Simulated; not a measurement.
**NaH/NaF: band offsets and transmission through a thin layer**

Is the second crystal in NaH/NaF a barrier for electrons, for holes, or both? The lead is NaH rock salt(001) and the layer set into it NaF rock salt(001), on a common net of side 3.422 Å (+0.0 % and +3.0 % against typed lattice constants near PBE's). Layer spacings come from each crystal relaxed along the normal on that net, and the joins take the mean spacing. The first steps treat the bulk crystals alone. PBEsol has lattice constants of its own, so the true strain differs.

Method: PBEsol DFT, plane waves, PAW files, in the first sound run; inputs show where later runs differ.

### Step 1. Starting point

Symmetry: Fm-3m, No. 225, cubic system. Conventional cell: a = 4.840 Å, b = 4.840 Å, c = 4.840 Å, α = 90.00°, β = 90.00°, γ = 90.00°. Nearest to H lie 6 Na at 2.42 Å. Nearest to Na lie 6 H at 2.42 Å. Farther neighbours are not listed.

Coordinates:

```cif
data_structure
_symmetry_space_group_name_H-M 'Fm-3m'
_symmetry_Int_Tables_number 225
_cell_length_a 4.8398
_cell_length_b 4.8398
_cell_length_c 4.8398
_cell_angle_alpha 90.000
_cell_angle_beta 90.000
_cell_angle_gamma 90.000
_cell_volume 113.36
loop_
_atom_site_label
_atom_site_type_symbol
_atom_site_symmetry_multiplicity
_atom_site_Wyckoff_symbol
_atom_site_fract_x
_atom_site_fract_y
_atom_site_fract_z
_atom_site_occupancy
H1 H 4 a 0.00000 0.00000 0.00000 1
Na1 Na 4 b 0.00000 0.50000 0.00000 1
```

### Step 2. Relaxing along the normal, strain -0.0001, crystal NaH rock salt(001)

The crystal is held to the common net and relaxed along the normal.

The input, input.yaml:

```yaml
crystal:
  lattice:
    - [3.422, 0.0, 0.0]
    - [0.0, 3.422, 0.0]
    - [0.0, 0.0, 4.8403928327]
  atoms:
    - { symbol: H, position: [0.0, 0.0, 0.0] }
    - { symbol: Na, position: [0.5, 0.5, 0.0] }
    - { symbol: H, position: [0.5, 0.5, 0.5] }
    - { symbol: Na, position: [0.0, 0.0, 0.5] }
kpoints:
  mp_grid: { grid: [8, 8, 6] }
scf:
  occupations: { method: fixed }
  max_iter: 120
hamiltonian:
  xc: pbesol
output: {}
relax:
  f_tol: 0.01
  max_steps: 40
  cell: { fix: [a, b, angles] }
```

On the command line:

```bash
$ dft run input.yaml --threads 4 --pin off --max-ram 8192MiB --backend cpu --events-out ev --progress --plain --runs-dir out
```

Numbers of over 12 decimals in the logs are rounded to 6 here.

The log of the run:

```text
Engine: dft, aarch64-unknown-linux-gnu
Pseudopotentials: kind: paw
Pseudopotential: H, paw, valence charge 1, recommended cutoff 420 eV (normal), H.paw
Pseudopotential: Na, paw, valence charge 9, recommended cutoff 420 eV (normal), Na.paw
Functional definition: PBEsol
  exchange = pbesol_x
  correlation = pbesol_c
Crystal: 4 atoms, lattice volume = 56.681 Å³
Basis set: ecut = 420 eV, 1093 PW (Γ), exchange–correlation on 48×48×72 points (8 copies of the dense FFT grid, shifted against one another)
Bands: 14, of which v1, the nominal top of the filled ones, is band 10 counted from 1 (9 counted from 0)
Symmetry: 32 space group operations
Space group: I4/mmm (ITA 139), of the structure as read, at distance tolerance 3.8e-5 Å
k-points: 60 of 384
Non-local potential: H, projectors of the file, l = 0: 2, l = 1: 1
Non-local potential: Na, projectors of the file, l = 0: 3, l = 1: 2, l = 2: 1
PAW form: soft (Blöchl's): semilocal exchange-correlation on the pseudo side does not see the compensation charge
PAW frozen core: Na, regenerated for the run's functional, and the local potential with it (the file was generated under x = pbe(κ = 0.804, μ = 0.219515), c = pbe(β = 0.066725))
PAW one-centre angular grid: H, 110 points (default); XC on 64 Gauss nodes
PAW one-centre angular grid: Na, 110 points (default); XC on 64 Gauss nodes
Initial density: superposition of atomic densities (neutral atoms: chi_scale 0, normalization atom), corrected by the library's trained network
Initial wavefunctions: pseudopotential atomic-orbital guess
Functional: x = pbesol(κ = 0.804, μ = 0.123457), c = pbesol(β = 0.046)
SCF iter   1: F=—  HF=-2983.826462 eV  |F-HF|=—  |Δ(HF+E_count)|=         —  Δρ=6.31e-3  dr2=1.94e-2  ethr=1.77e-3  ⟨swp⟩=3.7  Hψ=3386  notcnv=0  defer=93
preconditioner: auto → none  [insulator: Δε(μ)=3.461 eV  Ē_g=8.009 eV  n_scr=14 (ndim 8)  ℏωp=9.9 eV  f_vac=0.000  ε∞_Penn≈2.5]
SCF iter   2: F=—  HF=-2983.818256 eV  |F-HF|=—  |Δ(HF+E_count)|=   8.21e-3  Δρ=1.98e-3  dr2=2.02e-3  ethr=9.69e-5  ⟨swp⟩=1.7  Hψ=1390  notcnv=0  defer=92
SCF iter   3: F=—  HF=-2983.817607 eV  |F-HF|=—  |Δ(HF+E_count)|=   6.49e-4  Δρ=1.56e-4  dr2=1.06e-5  ethr=1.01e-5  ⟨swp⟩=2.0  Hψ=1078  notcnv=0  defer=118
SCF iter   4: F=—  HF=-2983.817557 eV  |F-HF|=—  |Δ(HF+E_count)|=   4.97e-5  Δρ=2.57e-5  dr2=1.69e-7  ethr=5.31e-8  ⟨swp⟩=2.0  Hψ=959  notcnv=0  defer=50
iter 5 did not close the SCF: its close was put off for the readings that it lacked (scf_convergence_deferred on its scf_iter line)
SCF iter   5: F=-2983.817558 eV  HF=-2983.817558 eV  |F-HF|=2.76e-8  |Δ(HF+E_count)|=   6.30e-7  Δρ=1.01e-5  dr2=4.90e-8  ethr=8.43e-10  ⟨swp⟩=2.0  Hψ=1320  notcnv=0  defer=54
SCF iter   6: F=-2983.817558 eV  HF=-2983.817558 eV  |F-HF|=4.18e-11  |Δ(HF+E_count)|=   1.73e-8  Δρ=6.10e-7  dr2=6.70e-11  ethr=2.45e-10  ⟨swp⟩=2.0  Hψ=2993  notcnv=0
SCF 1 converged in 6 iterations: F = -2983.817558 eV  dr2 = 6.70e-11
  greatest PAW one-centre occupation: 0.999 electrons in one spin orbital (limit 2), on the Na atom at site 3 (counted from 0), in its partial waves of l = 0
relax step   1: F+E_penalty+E_count = -2983.81755764 eV  Δ(F+E_penalty+E_count) = +0.000e0 eV  max|allowed force component| = 6.771e-29 eV/Å  Δτ_max = 0.0000 Å  P = -0.679 GPa  Ω = 56.681 Å³  fix = [a, b, alpha, beta, gamma]  reactions: a -0.677, b -0.677 GPa  (6 SCF iters, dr2 threshold 1.00e-7 eV, accepted)
Crystal: 4 atoms, lattice volume = 56.123 Å³
Basis set: ecut = 420 eV, 1069 PW (Γ), exchange–correlation on 48×48×72 points (8 copies of the dense FFT grid, shifted against one another)
Initial density: handed on by an earlier stage of this run
Initial wavefunctions: those handed on with the density
iter 1 solved again at ethr=1.11e-6 eV; its pass at ethr=3.10e-3 eV (dr2=2.23e-4 eV) is discarded
SCF iter   1: F=—  HF=-2983.819488 eV  |F-HF|=—  |Δ(HF+E_count)|=         —  Δρ=5.87e-4  dr2=2.21e-4  ethr=1.11e-6  ⟨swp⟩=2.0  Hψ=4641  notcnv=0  defer=112
preconditioner: auto → none  [insulator: Δε(μ)=3.582 eV  Ē_g=8.116 eV  n_scr=14 (ndim 8)  ℏωp=9.9 eV  f_vac=0.000  ε∞_Penn≈2.5]
SCF iter   2: F=—  HF=-2983.819393 eV  |F-HF|=—  |Δ(HF+E_count)|=   9.54e-5  Δρ=1.60e-4  dr2=1.80e-5  ethr=1.11e-6  ⟨swp⟩=2.0  Hψ=950  notcnv=0  defer=112
SCF iter   3: F=—  HF=-2983.819391 eV  |F-HF|=—  |Δ(HF+E_count)|=   2.34e-6  Δρ=3.71e-5  dr2=6.40e-7  ethr=9.01e-8  ⟨swp⟩=2.0  Hψ=954  notcnv=0  defer=113
SCF iter   4: F=-2983.819391 eV  HF=-2983.819391 eV  |F-HF|=2.57e-9  |Δ(HF+E_count)|=   2.04e-7  Δρ=9.30e-6  dr2=3.08e-8  ethr=2.00e-9  ⟨swp⟩=3.8  Hψ=2362  notcnv=0
SCF 2 converged in 4 iterations: F = -2983.819391 eV  dr2 = 3.08e-8
relax step   2: F+E_penalty+E_count = -2983.81939087 eV  Δ(F+E_penalty+E_count) = -1.833e-3 eV  max|allowed force component| = 1.395e-29 eV/Å  Δτ_max = 0.0000 Å  P = -0.457 GPa  Ω = 56.123 Å³  energy of the carried Pulay correction = +2.044e-4 eV  fix = [a, b, alpha, beta, gamma]  reactions: a -0.563, b -0.563 GPa  (4 SCF iters, dr2 threshold 4.00e-7 eV, accepted)
Crystal: 4 atoms, lattice volume = 55.810 Å³
Basis set: ecut = 420 eV, 1067 PW (Γ), exchange–correlation on 48×48×72 points (8 copies of the dense FFT grid, shifted against one another)
iter 1 solved again at ethr=3.65e-7 eV; its pass at ethr=3.10e-3 eV (dr2=7.31e-5 eV) is discarded
SCF iter   1: F=—  HF=-2983.819777 eV  |F-HF|=—  |Δ(HF+E_count)|=         —  Δρ=3.39e-4  dr2=7.44e-5  ethr=3.65e-7  ⟨swp⟩=2.0  Hψ=4537  notcnv=0  defer=112
preconditioner: auto → none  [insulator: Δε(μ)=3.585 eV  Ē_g=8.138 eV  n_scr=14 (ndim 8)  ℏωp=9.9 eV  f_vac=0.000  ε∞_Penn≈2.5]
SCF iter   2: F=—  HF=-2983.819731 eV  |F-HF|=—  |Δ(HF+E_count)|=   4.57e-5  Δρ=9.46e-5  dr2=6.23e-6  ethr=3.65e-7  ⟨swp⟩=2.0  Hψ=952  notcnv=0  defer=113
SCF iter   3: F=—  HF=-2983.819730 eV  |F-HF|=—  |Δ(HF+E_count)|=   8.01e-7  Δρ=2.34e-5  dr2=2.35e-7  ethr=3.11e-8  ⟨swp⟩=2.0  Hψ=952  notcnv=0  defer=113
SCF iter   4: F=-2983.819730 eV  HF=-2983.819730 eV  |F-HF|=4.14e-9  |Δ(HF+E_count)|=   5.70e-8  Δρ=7.08e-6  dr2=1.67e-8  ethr=7.53e-10  ⟨swp⟩=4.0  Hψ=2750  notcnv=0
SCF 3 converged in 4 iterations: F = -2983.819730 eV  dr2 = 1.67e-8
relax step   3: F+E_penalty+E_count = -2983.81973018 eV  Δ(F+E_penalty+E_count) = -3.393e-4 eV  max|allowed force component| = 4.912e-30 eV/Å  Δτ_max = 0.0000 Å  P = -0.324 GPa  Ω = 55.810 Å³  energy of the carried Pulay correction = +3.200e-4 eV  fix = [a, b, alpha, beta, gamma]  reactions: a -0.496, b -0.496 GPa  (4 SCF iters, dr2 threshold 1.51e-7 eV, accepted)
Basis set: ecut = 420 eV, 1067 PW (Γ), exchange–correlation on 48×48×64 points (8 copies of the dense FFT grid, shifted against one another)
Initial wavefunctions: pseudopotential atomic-orbital guess (no wavefunctions were taken with the density)
iter 1 solved again at ethr=3.01e-7 eV; its pass at ethr=3.10e-3 eV (dr2=6.03e-5 eV) is discarded
SCF iter   1: F=—  HF=-2983.819343 eV  |F-HF|=—  |Δ(HF+E_count)|=         —  Δρ=3.64e-5  dr2=1.13e-7  ethr=3.01e-7  ⟨swp⟩=3.0  Hψ=5482  notcnv=0  defer=96
preconditioner: auto → none  [insulator: Δε(μ)=3.578 eV  Ē_g=8.135 eV  n_scr=14 (ndim 8)  ℏωp=9.9 eV  f_vac=0.000  ε∞_Penn≈2.5]
SCF iter   2: F=—  HF=-2983.819423 eV  |F-HF|=—  |Δ(HF+E_count)|=   7.92e-5  Δρ=1.78e-5  dr2=1.94e-8  ethr=5.66e-10  ⟨swp⟩=2.0  Hψ=1440  notcnv=0  defer=78
SCF iter   3: F=—  HF=-2983.819423 eV  |F-HF|=—  |Δ(HF+E_count)|=   1.58e-7  Δρ=5.56e-6  dr2=1.82e-9  ethr=9.70e-11  ⟨swp⟩=2.0  Hψ=960  notcnv=0  defer=78
SCF iter   4: F=-2983.819423 eV  HF=-2983.819423 eV  |F-HF|=1.64e-11  |Δ(HF+E_count)|=   1.65e-8  Δρ=2.15e-7  dr2=1.49e-11  ethr=1.00e-12  ⟨swp⟩=3.0  Hψ=3231  notcnv=0
SCF 4 converged in 4 iterations: F = -2983.819423 eV  dr2 = 1.49e-11
relax step   4: F+E_penalty+E_count = -2983.81942270 eV  Δ(F+E_penalty+E_count) = +3.075e-4 eV  max|allowed force component| = 1.627e-30 eV/Å  Δτ_max = 0.0000 Å  P = -0.328 GPa  Ω = 55.810 Å³  fix = [a, b, alpha, beta, gamma]  reactions: a -0.498, b -0.498 GPa  stress off target by 1.21e-2 GPa on what of the cell is left free  SCF on the basis re-selected at this cell (its energy is not comparable with the rows above)  (4 SCF iters)
basis re-selected at this cell: Δ(F+E_penalty+E_count) = +3.075e-4 eV, ΔP = -0.003 GPa vs the last step (what re-selecting the basis moved, of the pressure what is left beyond the Pulay correction that the steps carried, after the strain that the cell walked since its last selection, with what the two solves' SCF thresholds leave and, on support functions, any second-order correction that the steps lacked; it is no measure of the basis error at this ecutwfc). The dense FFT grid was sized anew with the basis: this SCF ran on 24×24×32 points, the steps before it on 24×24×36, so part of this shift can come from that change (see relax.cell in the input reference). [rest of the remark cut]
SCF converged after 4 iterations
Free energy (F): -2983.819423 eV
Harris-Foulkes:  -2983.819423 eV  (|F-HF|=1.64e-11)
Internal energy: -2983.819423 eV  (E = F + TS)
E sigma→0 (E₀):  -2983.819423 eV
Fermi energy:    0.907512 eV
--- Per-component energies (eV) ---
  E_band       = -450.738171
  E_kinetic    = 267.582523
  E_local      = -2650.271432  (includes V_loc(G=0)·N_el)
  E_nonlocal   = 234.517729
  E_hartree    = 949.169241
  E_xc         = -94.332118
  E_vxc        = -122.163910  (∫ρ·V_xc dr)
  E_paw        = -507.584060  (= ΣΔE_a)
  E_vpaw       = -78.739857  (= ΣTr[D̂ρ^β])
  E_aug_tail   = -0.001643  (compensation charges beyond the density's cutoff)
  E_ewald      = -1183.009049
  E_core_change = 0.109388  (= ΣΔE_core)
  E_smearing   = -0.000000  (= −TS)
  E_closure    = -0.000000  (closes the sum)
  Σ components = -2983.819423   (vs F -2983.819423, Δ=0.00e0)
--- Forces (eV/Å), atoms counted from 1 ---
  atom   1  H     -0.00000000     0.00000000     0.00000000
  atom   2  Na    -0.00000000     0.00000000     0.00000000
  atom   3  H      0.00000000     0.00000000     0.00000000
  atom   4  Na    -0.00000000     0.00000000     0.00000000
  max |Σ_I F_I| component: 3.62e-30 eV/Å
--- Stress (GPa, compression-positive) ---
       -0.497940      -0.000000      -0.000000
       -0.000000      -0.497940       0.000000
       -0.000000       0.000000       0.012054
  P = ⅓ Tr σ = -0.3279 GPa (-3.279 kbar)
--- Relaxed structure (3 steps of the walk, 3 accepted, 1 SCFs on fresh bases) ---
  F+E_penalty+E_count = -2983.81942270 eV   max|allowed force component| = 1.627e-30 eV/Å   (the final SCF, on the basis selected at the relaxed cell)
  cell:  # Å, volume = 55.8103 Å³
    - [3.422, 0, 0]
    - [0, 3.422, 0]
    - [0, 0, 4.766003]
  atoms:
    - { symbol: H, position: [0, 0, 0] }
    - { symbol: Na, position: [0.5, 0.5, 0] }
    - { symbol: H, position: [0.5, 0.5, 0.500000] }
    - { symbol: Na, position: [0, 0, 0.500000] }
```

The job ended after 1.6 s (4 threads of Arm Neoverse V2, shared host; peak memory 0.33 GiB).

Step by step:

```
step  energy less that of the first step (eV)  largest force component (eV/Å)  pressure (GPa)  volume (Å³)
   1                                   0.0000                          0.0000           -0.68        56.68
   2                                  -0.0018                          0.0000           -0.46        56.12
   3                                  -0.0022                          0.0000           -0.32        55.81
  4*                                  -0.0019                          0.0000           -0.33        55.81
```

Relaxation steps marked * repeat the geometry before them on a plane-wave basis chosen anew for their cell, so energy and pressure can jump there.

Forces are held to the 32 operations that the run works with; a distortion that breaks them can't arise in this run.

```
     cell as run  before  after  change
           a (Å)   3.422  3.422  +0.0 %
           b (Å)   3.422  3.422  +0.0 %
           c (Å)   4.840  4.766  -1.5 %
volume (Å³/atom)   14.17  13.95  -1.5 %
```

The relaxed structure:

```xyz
4
Lattice="3.4220 0.0000 0.0000 0.0000 3.4220 0.0000 0.0000 0.0000 4.7660" Properties=species:S:1:pos:R:3 pbc="T T T"
H     0.0000    0.0000    0.0000
Na    1.7110    1.7110    0.0000
H     1.7110    1.7110    2.3830
Na    0.0000    0.0000    2.3830
```

Numbers from this step:

| Item | Value |
| --- | --- |
| free energy | -2983.8194 eV |
| Fermi energy | 0.9075 eV |
| pressure | -0.3279 GPa |

### Step 3. Band edges, strain -0.0001, crystal NaH rock salt(001)

The band edges of this cell are searched, off the mesh as well.

input.yaml: that of step 2 with these lines changed.

```diff
@@ -4,3 +4,3 @@
     - [0.0, 3.422, 0.0]
-    - [0.0, 0.0, 4.8403928327]
+    - [0.0, 0.0, 4.7660025011]
   atoms:
@@ -12,2 +12,3 @@
   mp_grid: { grid: [8, 8, 6] }
+  band_path: { path: [VBM, CBM], npoints: 24 }
 scf:
@@ -17,6 +18,7 @@
   xc: pbesol
-output: {}
-relax:
-  f_tol: 0.01
-  max_steps: 40
-  cell: { fix: [a, b, angles] }
+output:
+  eigenvalues: true
+checkpoint:
+  write: NaH.run
+  compress: false
+  write_wavefunctions: false
```

The log of the run:

```text
[...]
Crystal: 4 atoms, lattice volume = 55.810 Å³
Basis set: ecut = 420 eV, 1067 PW (Γ)
Bands: 14, of which v1, the nominal top of the filled ones, is band 10 counted from 1 (9 counted from 0)
Symmetry: 32 space group operations
[...]
k-points: 60 of 384
[...]
SCF iter   1: F=—  HF=-2983.828131 eV  |F-HF|=—  |Δ(HF+E_count)|=         —  Δρ=6.39e-3  dr2=1.95e-2  ethr=1.77e-3  ⟨swp⟩=3.7  Hψ=3381  notcnv=0  defer=93
[...]
SCF iter   6: F=-2983.819300 eV  HF=-2983.819300 eV  |F-HF|=2.64e-11  |Δ(HF+E_count)|=   2.36e-8  Δρ=7.14e-7  dr2=8.75e-11  ethr=3.04e-10  ⟨swp⟩=2.9  Hψ=3520  notcnv=0
SCF 1 converged in 6 iterations: F = -2983.819300 eV  dr2 = 8.75e-11
[...]
NSCF: frozen V_eff on 40 k-points
[...]
SCF converged after 6 iterations
Free energy (F): -2983.819300 eV
[...]
Internal energy: -2983.819300 eV  (E = F + TS)
E sigma→0 (E₀):  -2983.819300 eV
Fermi energy:    0.907432 eV
[...]
--- Band table (eV; the first three rows and the last of 60) ---
  k-point 0: bands = [... 6 lower, -21.0885, -21.0839, -2.8424, 0.7695, 5.4542, 10.6048, 11.3390, 11.3390]
  k-point 1: bands = [... 6 lower, -21.0908, -21.0907, -2.6766, 0.3552, 5.9384, 10.7867, 10.9283, 11.4835]
  k-point 2: bands = [... 6 lower, -21.0973, -21.0973, -2.1947, -0.5275, 7.0520, 9.7790, 11.3320, 11.9200]
  k-point 59: bands = [... 6 lower, -21.1210, -21.1210, 0.8880, 0.8880, 6.7022, 6.7022, 6.7022, 6.7022]
```

It took 1.3 s on 4 threads; peak memory 0.31 GiB; 4.4 s of CPU time.

Numbers from this step:

```
free energy         : -2983.8193 eV
Fermi energy        : 0.9074 eV
gap on the k-mesh   : 3.579 eV
gap on path         : 3.576 eV, by band count; negative where bands overlap
edge places on path : 0, 0.9260 1/A along the path
```

Electronic bands along the path, in eV, zero at the Fermi level (highest filled level under fixed occupations); v1 is the highest filled band, c1 the lowest empty one:

```
  point     v2     v1    c1    c2     c3
    VBM  -2.55   0.00  5.76  5.93   7.68
halfway  -1.86  -0.52  4.37  5.69   7.69
    CBM  -0.91  -0.91  3.58  3.58  10.70
```

The electronic bands as a text plot (rows in eV, shown from -2.5 to 6.7 only; labels by their first letter):

```
    6.5 |             +++++++++
    6.2 |      +++++++         +++++
    5.8 |++++++++                   ++
    5.4 |        +++++++              +++
    5.0 |               +++++            ++++
    4.6 |                    +++++++         +++++
    4.2 |                           +++++++++     ++++
    3.8 |                                    ++++++++++++++++
    3.4 |                                                ++++++++
    3.1 |
    2.7 |
    2.3 |
    1.9 |
    1.5 |
    1.1 |
    0.7 |
    0.4 |
    0.0 |*****************
   -0.4 |                 ***************
   -0.8 |                                ************************
   -1.2 |                                      ************
   -1.6 |                             *********
   -2.0 |                    *********
   -2.4 |********************
         V                                                      C
```

The searched edges give 3.58 eV, against 3.58 eV on the mesh.

(Part 1 of 6 ends here.)

[Logs are printed without paths, hosts, clocks, repeated set-up lines and the standing remarks that a program may print on its own settings, such as how far it seeks lower states.]

[Hosts, paths, dates, database ids (printed as entryN), source tags and the programs' standing remarks are cut or masked in the printed files.]
